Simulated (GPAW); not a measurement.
## 1T-SrBr2 monolayer: dipole along the normal against field, fitted and tested on a withheld row

System: 1T-SrBr2 monolayer, 2 Br and 1 Sr in the cell. Cell as run: a = 4.621, b = 4.621, c = 19.115 Å, angles 90.0, 90.0, 120.0°, 3 atoms. From the study “Screening of a field by 1T-SrBr2 monolayer”.

Method: GPAW, PAW setups; layer in a repeated cell with vacuum, relaxation of atoms and in-plane cell; induced dipole against applied field (GPAW 26.7.0). Settings shared by all rows: cutoff 400 eV. The levels nearest the Fermi level on the mesh lie 5.00 eV apart, so the slab is gapped there: the smearing puts the Fermi level inside the gap, and from either face the ionisation energy is the work function plus 2.4 eV. Both are Kohn-Sham levels on the mesh, and semilocal gaps are too small, so the affinity tends to come out too large and the ionisation energy too small. The layer's cell and atoms come from the relaxation; spin-orbit coupling and temperature are left out.

Results; the value marked ? is withheld:

| field (V/Å) | dipole along the normal (e·Å) |
| --- | --- |
| -0.2 | ? |
| -0.1 | -0.0412 |
| -0.05 | -0.0206 |
| 0 | 0.0002 |
| 0.05 | 0.0206 |
| 0.1 | 0.0412 |
| 0.2 | 0.0823 |
| 0.3 | 0.1235 |

**Question.** Fit the rows given and predict the dipole along the normal at field = -0.2 V/Å.

**Law.** In a weak field the induced dipole is proportional to the field, so the points should lie on a straight line whose intercept is the permanent dipole. In symbols, p = c0 + c1 F, with dipole along the normal in e·Å.

**Fit.** Least squares on 7 rows: the means are 0.0714286 for F and 0.0294286 for the value; the sums about the means are Sxx = 0.119286 and Sxy = 0.0490957. So c1 = Sxy/Sxx = 0.411581 and c0 = 0.0294286 − c1 × 0.0714286 = 2.9940e-5.

| field (V/Å) | computed | fit | computed − fit |
| --- | --- | --- | --- |
| -0.1 | -0.0412 | -0.04113 | -0.00007 |
| -0.05 | -0.0206 | -0.02055 | -0.00005 |
| 0 | 0.0002 | 0.00003 | 0.00017 |
| 0.05 | 0.0206 | 0.02061 | -0.00001 |
| 0.1 | 0.0412 | 0.04119 | 0.00001 |
| 0.2 | 0.0823 | 0.08235 | -0.00005 |
| 0.3 | 0.1235 | 0.12350 | 0.00000 |

The slope, 0.412 e Å²/V, is the response of the cell; times 14.40 eV Å it is a polarisability volume α of 5.93 Å³. Over the cell's area of 18.49 Å², 4πα/A = 4.03 Å, which in a slab model is d (1 − 1/ε).

**Prediction.** At field = -0.2 V/Å the law predicts -0.08229 e·Å. The computed value is -0.0823 e·Å, within one unit of its last digit of the prediction. The row lies beyond the fitted rows, so this is an extrapolation. The miss is of the size of the rounding of the printed values.

Measured cost of this study's runs, whether or not they are used above (GPAW, whole script, PBE, SrBr2, 3 atoms, k-mesh 9×9, cutoff 400 eV): 8 runs, 14 to 37 s each, on 1 thread of Intel Xeon Platinum 8559C (Emerald Rapids), shared host.

[Hosts, paths, dates, database ids (printed as entryN), source tags and the programs' standing remarks are cut or masked in the printed files.]
